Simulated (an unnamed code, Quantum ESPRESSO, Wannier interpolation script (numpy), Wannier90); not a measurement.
# 2H MoBr2 monolayer: Hall conductivities by two programs, part 2 of 2

Aim: run one cell of 2H MoBr2 monolayer through two programs and see how far the Hall conductivities agree.

unnamed code, and Quantum ESPRESSO with Wannier90; PBE with U = 1 eV on Mo, plane waves, spinors with spin–orbit coupling; Wannier interpolation.

So far, Hall conductivity along the spin axis (e²/h): step 7 (interpolation on dense meshes) -0.613.

### Step 8. Self-consistent run, Quantum ESPRESSO

Level of this step: PBE+U plane-wave DFT on spinors with spin-orbit coupling, PseudoDojo norm-conserving fully relativistic potentials (Quantum ESPRESSO).

The second program starts from the same cell and the same pattern of moments (typed as fractions of the valence charge, somewhat larger).

Starting order: parallel moments, majority spin along (0.00, 0.00, 1.00).

Input file scf.in:

```
&control
  calculation = 'scf', prefix = 'w', outdir = './tmp', pseudo_dir = './pseudo'
/
&system
  ibrav = 0, nat = 3, ntyp = 2
  ecutwfc = 68
  occupations = 'smearing', smearing = 'fd', degauss = 0.003675
  nbnd = 39
  noncolin = .true., lspinorb = .true.
  starting_magnetization(1) = 0.214, angle1(1) = 0.0000, angle2(1) = 0.0000
/
&electrons
  conv_thr = 1e-09, mixing_beta = 0.4, mixing_mode = 'local-TF', electron_maxstep = 100
/
CELL_PARAMETERS angstrom
 3.55631207 0.00000000 0.00000000
 -1.77815604 3.07985660 0.00000000
 0.00000000 0.00000000 16.55000000
ATOMIC_SPECIES
 Mo 1.0 Mo.upf
 Br 1.0 Br.upf
ATOMIC_POSITIONS crystal
 Mo 0.00000000 -0.00000000 0.50000000
 Br 0.33333333 0.66666667 0.60408192
 Br 0.33333333 0.66666667 0.39591808
K_POINTS automatic
 9 9 1 0 0 0
HUBBARD ortho-atomic
 U Mo-4d 1.0
```

Run with:

```sh
$ OMP_NUM_THREADS=1 mpirun -n 4 pw.x -nk 4 -in scf.in > scf.out
```

The log of the run:

```text
[excerpt: banner, timings and solver notes left out]
Program PWSCF v.7.5 starts
     bravais-lattice index     =            0
     lattice parameter (alat)  =       6.7205  a.u.
     unit-cell volume          =    1223.2774 (a.u.)^3
     number of atoms/cell      =            3
     number of atomic types    =            2
     number of electrons       =        28.00
     number of Kohn-Sham states=           39
[...]
Note: The following floating-point exceptions are signalling: IEEE_UNDERFLOW_FLAG
Note: The following floating-point exceptions are signalling: IEEE_UNDERFLOW_FLAG
Note: The following floating-point exceptions are signalling: IEEE_UNDERFLOW_FLAG
Note: The following floating-point exceptions are signalling: IEEE_UNDERFLOW_FLAG
Note: The following floating-point exceptions are signalling: IEEE_UNDERFLOW_FLAG
Note: The following floating-point exceptions are signalling: IEEE_UNDERFLOW_FLAG
[key lines of the parts left out:]
total magnetization       =     0.00     0.00     2.00 Bohr mag/cell
!    total energy              =    -203.39865564 Ry
the Fermi energy is     1.4342 ev
convergence has been achieved in  15 iterations
```

Numbers from this step:

```yaml
fermi_energy: 1.434 eV
magnetization: 0, 0, 2 μB
absolute_magnetization: 2.04 μB
```

The run ends ferromagnetic, in the typed pattern.

### Step 9. States on the Wannier mesh

This interface needs every point of a uniform mesh, without symmetry, and many empty states for the outer window.

Input file nscf.in:

```
&control
  calculation = 'nscf', prefix = 'w', outdir = './tmp', pseudo_dir = './pseudo', verbosity = 'low'
/
&system
  ibrav = 0, nat = 3, ntyp = 2
  ecutwfc = 68
  occupations = 'smearing', smearing = 'fd', degauss = 0.003675
  nbnd = 102
  noncolin = .true., lspinorb = .true.
  starting_magnetization(1) = 0.214, angle1(1) = 0.0000, angle2(1) = 0.0000
  nosym = .true., noinv = .true.
/
&electrons
  conv_thr = 1e-09, mixing_beta = 0.4, mixing_mode = 'local-TF', electron_maxstep = 100, diago_full_acc = .true.
/
CELL_PARAMETERS angstrom
 3.55631207 0.00000000 0.00000000
 -1.77815604 3.07985660 0.00000000
 0.00000000 0.00000000 16.55000000
ATOMIC_SPECIES
 Mo 1.0 Mo.upf
 Br 1.0 Br.upf
ATOMIC_POSITIONS crystal
 Mo 0.00000000 -0.00000000 0.50000000
 Br 0.33333333 0.66666667 0.60408192
 Br 0.33333333 0.66666667 0.39591808
K_POINTS crystal
25
 0.0000000000 0.0000000000 0.0000000000 0.04000000
 0.0000000000 0.2000000000 0.0000000000 0.04000000
 0.0000000000 0.4000000000 0.0000000000 0.04000000
 ... (the rest of the uniform mesh)
HUBBARD ortho-atomic
 U Mo-4d 1.0
```

Run with:

```sh
$ OMP_NUM_THREADS=1 mpirun -n 4 pw.x -nk 4 -in nscf.in > nscf.out
```

The log of the run:

```text
[excerpt: banner, timings and solver notes left out]
[banner, memory and clock lines left out]
     bravais-lattice index     =            0
     lattice parameter (alat)  =       6.7205  a.u.
     unit-cell volume          =    1223.2774 (a.u.)^3
     number of atoms/cell      =            3
     number of atomic types    =            2
     number of electrons       =        28.00
     number of Kohn-Sham states=          102
     kinetic-energy cutoff     =      68.0000  Ry
     charge density cutoff     =     272.0000  Ry
[...]
Hubbard U routines
Note: The following floating-point exceptions are signalling: IEEE_UNDERFLOW_FLAG
Note: The following floating-point exceptions are signalling: IEEE_UNDERFLOW_FLAG
Note: The following floating-point exceptions are signalling: IEEE_UNDERFLOW_FLAG
Note: The following floating-point exceptions are signalling: IEEE_UNDERFLOW_FLAG
Note: The following floating-point exceptions are signalling: IEEE_UNDERFLOW_FLAG
Note: The following floating-point exceptions are signalling: IEEE_UNDERFLOW_FLAG
Note: The following floating-point exceptions are signalling: IEEE_UNDERFLOW_FLAG
[key lines of the parts left out:]
the Fermi energy is     1.4591 ev
```

### Step 10. The interface to Wannier90

Overlaps between neighbouring points give spreads and the position operator; the spin matrices serve the spin current.

Input file pw2wan.in:

```
&inputpp
  outdir = './tmp', prefix = 'w', seedname = 'w'
  write_mmn = .true., write_amn = .true., write_spn = .true., spn_formatted = .true.
/
```

Run with:

```sh
$ OMP_NUM_THREADS=1 mpirun -n 4 pw2wannier90.x -in pw2wan.in > pw2wannier90.out
```

The log of the run:

```text
[excerpt: banner, timings and solver notes left out]
[banner, memory and clock lines left out]
     Reading nscf_save data
     ./tmp/w.save/
     IMPORTANT: XC functional enforced from input :
     Exchange-correlation= PBE
                           (   1   4   3   4   0   0   0)
     Any further DFT definition will be discarded
     Please, verify this is what you really want
     Reading collected, re-writing distributed wavefunctions
      Spin CASE ( non-collinear )
  Wannier mode is: standalone
  -----------------
  *** Reading nnkp
  -----------------
[...]
0.000000    0.000000    2.326849  2  1  1    1.000000
[... cut ...]
  *** Compute  A projections
  Number of local k points =       25
  AMN calculated
  ---------------
  *** Compute  M
  ---------------
  Number of local k points =       25
  MMN calculated
  ------------------
  *** Compute  Spin
  ------------------
  Number of local k points =       25
  SPIN calculated
  *** Orbital terms are not computed
  *** SHC terms are not computed
  ----------------
  *** Write bands
  ----------------
  *** Plot info is not printed
  *** Parity info is not printed
  ------------
  *** Stop pp
  ------------
     Internal routines:
     Internal routines:
```

### Step 11. Wannier90

The subspace is chosen for smoothness across the zone with the frozen states kept; with no localisation steps the functions are the projections of the trial orbitals on that subspace.

Input file w.win:

```
num_wann = 28
num_bands = 94
exclude_bands = 1-8
dis_win_max = 20.23
dis_froz_max = 3.39
dis_num_iter = 40
dis_conv_tol = 1e-7
dis_mix_ratio = 0.8
num_iter = 0
conv_tol = 1e-6
conv_window = 4
num_print_cycles = 50
guiding_centres = true
spinors = true
spn_formatted = true
write_u_matrices = true
begin projections
f=0.000000,-0.000000,0.500000:s;d
f=0.333333,0.666667,0.604082:s;p
f=0.333333,0.666667,0.395918:s;p
end projections
begin unit_cell_cart
ang
 3.55631207 0.00000000 0.00000000
 -1.77815604 3.07985660 0.00000000
 0.00000000 0.00000000 16.55000000
end unit_cell_cart
begin atoms_frac
Mo 0.00000000 -0.00000000 0.50000000
Br 0.33333333 0.66666667 0.60408192
Br 0.33333333 0.66666667 0.39591808
end atoms_frac
mp_grid = 5 5 1
begin kpoints
 0.0000000000 0.0000000000 0.0000000000
 0.0000000000 0.2000000000 0.0000000000
 0.0000000000 0.4000000000 0.0000000000
 ... (the rest of the uniform mesh)
end kpoints
```

Run with:

```sh
$ OMP_NUM_THREADS=1 mpirun -n 4 wannier90.x w > wannier90.out
```

The log of the run:

```text
[excerpt: banners, tables of k-points and intermediate centres left out]
                                    SYSTEM
                                    ------
                              Lattice Vectors (Ang)
                    a_1     3.556312   0.000000   0.000000
                    a_2    -1.778156   3.079857   0.000000
                    a_3     0.000000   0.000000  16.550000
                   Unit Cell Volume:     181.27101  (Ang^3)
                        Reciprocal-Space Vectors (Ang^-1)
                    b_1     1.766770   1.020045  -0.000000
[...]
 All done: wannier90 exiting
```

Wannier90's subspace iteration was stopped at its cap, which is common practice; the check of the interpolation is the first test of the model.

This step gave:

| Quantity | Value |
| --- | --- |
| gauge-invariant spread | 34.51 Å² |
| diagonal spread | 0.05233 Å² |
| off-diagonal spread | 9.126 Å² |
| total spread | 43.69 Å² |

Interpolated by postw90 (geninterp) along a path through the zone, the model misses the run's bands near the Fermi energy by 18 meV r.m.s. (91 meV at most).

### Step 12. Interpolation on dense meshes

The same sums are made on Wannier90's model.

A script takes Wannier90's subspace and gauge as they are, with no iterations of its own, and reads the exact spin matrices. Pairs of states closer than 0.02 eV are damped in the spin and orbital sums (the key broadening serves the optics alone). Meshes are rounded to multiples of the Wannier mesh, and the results are averaged over the point group, which imposes its zeros and equalities. The cell holds 16.6 Å along the normal, vacuum included. Logs give S/cm of that cell; tables and results give the sheet's conductance, and components with a current or field along the normal have no meaning. The axis is that of the majority spin, which the programs print as a positive magnetization.

Input file berry.in:

```
seed = w
model = wannier90
reduce_mesh = true
fermi_energy = 1.43416
temperature = 100
threads = 4
electrons = 20
moments = 0.000 0.000 1.567  -0.000 -0.000 0.038  0.000 0.000 0.038
meshes = 55 55 1  115 115 1  170 170 1
outer_window = -16.17 20.23
frozen_window = -16.17 3.39
broadening = 0.05
plane = -0.5 -0.5 -0.0  1 0 0  0 1 0
plane_points = 61
node_window = 0.2
node_mesh = 14
```

Run with:

```sh
$ python berry.py berry.in
```

The log of the run:

```text
Wannier interpolation of Berry-phase quantities

 bands 94, functions 28, k-points 25 (5 5 1), neighbours 8
 states in the outer window: 83 to 93; frozen: 25 to 27
 subspace: Omega_I = 34.5068 A^2 [...]; least singular value of the projections 2.81e-01; [...]; share on the trial orbitals 0.9677
 total spread 43.6851 A^2
   n      centre (A)                     spread (A^2)
   1    0.0000    0.0000    8.2750     2.8790
   2   -0.0001    0.0001    8.2750     2.7599
   3    0.0000    0.0000    8.2750     1.3698
   4    0.0000    0.0000    8.2750     1.6149
   5    0.0000    0.0023    8.2750     1.3950
   6    0.0000   -0.0024    8.2750     1.5544
[...]
sums are averaged over 12 operations of the point group (6 with time reversal)
 Fermi level of the model for 20 electrons at 100 K: 1.4232 eV (-11 meV from the typed one)
 model ready after 1 s

 anomalous Hall conductivity at the Fermi level (S/cm)
   mesh            T = 0: yz          zx          xy    |  T: yz          zx          xy       seconds   points summed
   55   55    1          0.0         0.0      -149.0  |         0.0         0.0      -142.3       1.0      3025
  115  115    1          0.0         0.0      -142.6  |         0.0         0.0      -141.3       0.9      2500
  170  170    1          0.0         0.0      -143.4  |         0.0         0.0      -141.5       1.7      5250
 mesh 55 55 1: spin Hall z:xy x:yz y:zx      64.1      -4.9      -2.9; orbital     284.5    -171.7     233.7; Nernst   0.000   0.000   0.236
 mesh 115 115 1: spin Hall z:xy x:yz y:zx      63.6      -4.9      -2.9; orbital     283.1    -171.8     232.3; Nernst   0.000   0.000   0.243
 mesh 170 170 1: spin Hall z:xy x:yz y:zx      63.8      -4.9      -2.9; orbital     283.5    -171.8     232.7; Nernst   0.000   0.000   0.242
 largest part removed by the averaging on the shifted mesh 55 55 1 (noise of model and mesh): ahc 0, shc 0, ohc 0

 at the Fermi level, T = 100 K: states below 20.000, density of states 1.585 /eV a cell
 anomalous Nernst conductivity yz zx xy (A/(m K)):     0.000     0.000     0.242
 plasma energies xx yy zz (eV):    1.014    1.014    0.000
 spin moment of the model (muB):    0.000    0.000    1.997
 orbital moment about the atoms (muB):   0.0000   0.0000  -0.1061
 spin Hall conductivity ((hbar/e) S/cm); rows current, columns field
   x         0.0        0.0        0.0
             0.0        0.0       -4.9
             0.0        2.9        0.0
   y         0.0        0.0        4.9
             0.0        0.0        0.0
            -2.9        0.0        0.0
   z         0.0       63.8        0.0
           -63.8        0.0        0.0
             0.0        0.0        0.0
 orbital (atom-centred) Hall conductivity ((hbar/e) S/cm); rows current, columns field
   x         0.0        0.0        0.0
             0.0        0.0     -171.8
             0.0     -232.7        0.0
   y         0.0        0.0      171.8
             0.0        0.0        0.0
           232.7        0.0        0.0
   z         0.0      283.5        0.0
          -283.5        0.0        0.0
             0.0        0.0        0.0
[...]
curvature map on 61 x 61 points: largest |Omega| x y z (A^2)        0.0        0.0       35.8

 touching points of neighbouring bands within 0.2 eV: 0 found (0 s; the search isn't exhaustive)
    k (fractional)              lower band  E-EF (eV)  Chern number

 done after 6 s
```

Run time: 6.7 s. Hardware: 4 threads; peak memory 0.19 GiB; 18 s of CPU time.

The model follows the run's bands within 1.5 eV of the Fermi energy to 18 meV r.m.s. and 91 meV at worst, inside the 50 and 400 meV that were set as limits.

On the meshes from coarse to fine the Hall conductance at 100 K reads -0.608, -0.604 and -0.605 e²/h. The last step changes it by under 1 %, so at the Fermi energy the sum has settled for this model.

On the meshes from coarse to fine the spin Hall component z:xy at 100 K reads 0.274, 0.272 and 0.273 (hbar/e) e²/h. The last step changes it by under 1 %, so at the Fermi energy the sum has settled for this model.

### Step 13. Side by side

Potentials: norm-conserving in the unnamed code, norm-conserving in Quantum ESPRESSO (the same PseudoDojo files). Cutoffs 870 and 925.2 eV, self-consistent meshes 7×7×1 and 9×9×1, smearing 0.05 and 0.05 eV. U acts on each program's own orbitals.

| quantity | unnamed code | Quantum ESPRESSO |
| --- | --- | --- |
| Hall conductivity, xy (e²/h) | -0.613 | -0.605 |
| Nernst conductivity, xy (nA/K) | 0.337 | 0.401 |
| spin Hall conductivity ((hbar/e) e²/h) | 0.27 | 0.273 |
| miss along the path near the Fermi energy, r.m.s. (eV) | 0.01587 | 0.0185 |

The runs together. Anomalous Hall conductivity against shift of the Fermi energy, zero at the neutral filling:

| shift of the Fermi energy (eV) | unnamed code (e²/h) | Quantum ESPRESSO (e²/h) |
| --- | --- | --- |
| -1.50 | -0.003 | 0 |
| -1.40 | -0.003 | 0 |
| -1.30 | -0.003 | 0 |
| -1.20 | -0.003 | 0 |
| -1.10 | -0.018 | -0.012 |
| -1.00 | -0.009 | -0.007 |
| -0.90 | -0.055 | -0.057 |
| -0.80 | -0.039 | -0.041 |
| -0.65 | -0.977 | -1.19 |
| -0.55 | -1.43 | -1.31 |
| -0.45 | -1.13 | -1.11 |
| -0.35 | -0.589 | -0.472 |
| -0.25 | -0.161 | -0.175 |
| -0.15 | -0.153 | -0.151 |
| -0.05 | -0.381 | -0.322 |
| 0.00 | -0.613 | -0.604 |
| 0.05 | -0.75 | -0.752 |
| 0.15 | -0.787 | -0.784 |
| 0.25 | -0.48 | -0.464 |
| 0.35 | -0.346 | -0.33 |
| 0.45 | -0.306 | -0.289 |
| 0.55 | -0.327 | -0.308 |
| 0.65 | -0.377 | -0.35 |
| 0.80 | -1.38 | -1.07 |
| 0.90 | -1.79 | -1.61 |
| 1.00 | -0.536 | -0.87 |
| 1.10 | 1.10 | 0.877 |
| 1.20 | 0.515 | 0.603 |
| 1.30 | 0.135 | 0.126 |
| 1.40 | 0.053 | 0.073 |
| 1.50 | 0.007 | 0.042 |

### Step 14. By hand

The log gives -141.5 S/cm for a cell 16.55 Å high. A sheet's conductance is that value times the height: -141.5 S/cm × 16.55×10⁻⁸ cm = -2.342×10⁻⁵ S. One quantum is e²/h = 3.874×10⁻⁵ S, so the sheet carries -0.605 e²/h, whatever the vacuum.

### Step 15. Outcome

```
Hall conductivity, xy, unnamed           : -0.613 e²/h
Hall conductivity, xy, Quantum ESPRESSO  : -0.605 e²/h
spin Hall conductivity, unnamed          : 0.27 (hbar/e) e²/h
spin Hall conductivity, Quantum ESPRESSO : 0.273 (hbar/e) e²/h
direct gap above the lowest 28 bands     : open
Chern numbers of the planes              : 0
```

**Reading.** The Hall conductivities, -0.613 and -0.605, differ by 1.3 % of the larger. All planes carry Chern number 0, so the filled bands give no quantised Hall current. But these bands overlap the next ones in energy by 0.32 eV, so the system conducts: the index belongs to the lowest 28 bands, and no quantised response follows. The spin Hall conductivities, 0.27 and 0.273, differ by 1.1 % of the larger. A shift of the Fermi energy by ±0.1 eV moves the largest component of the unnamed-code model between -0.832 and -0.14 e²/h, so doping, disorder or another functional can change it much. Leaving out the off-diagonal position elements (the tight-binding limit) moves the Hall vector by 3.2 %. Over the scan the two curves (xy) lie furthest apart at a shift of 1.05 eV (0.714 against 0.305), which is 21 % of the larger curve's peak. Both models are summed by one script on like meshes, so this tests the states and the Wannier functions, not the sum. The spin operators differ too: projected for the unnamed code, exact for Quantum ESPRESSO. The self-consistent runs give net moments of 2.00 and 2.00 μB a cell. In the results only the spin Hall component with the spin along the moments is given; where spin–orbit splittings are small, it also hangs on the damping of close pairs (0.02 eV here). Only the intrinsic part is computed; wherever there are carriers, scattering adds side-jump and skew parts of either sign. The typed magnetic state was kept; it was not shown to be the lowest, and a real sample may order otherwise.

[Logs and program files are shortened in this print: banners, set-up blocks, solver, clock and traceback lines can be left out without a mark of their own.]

[Logs are printed without paths, hosts, clocks, repeated set-up lines and the standing remarks that a program may print on its own settings, such as how far it seeks lower states.]

[Hosts, paths, dates, database ids (printed as entryN), source tags and the programs' standing remarks are cut or masked in the printed files.]

[Where a cell is said to come from a database of computed structures, the database is the Materials Project.]

[Lattice constants of own cells that a recipe calls measured were typed without a cited source.]
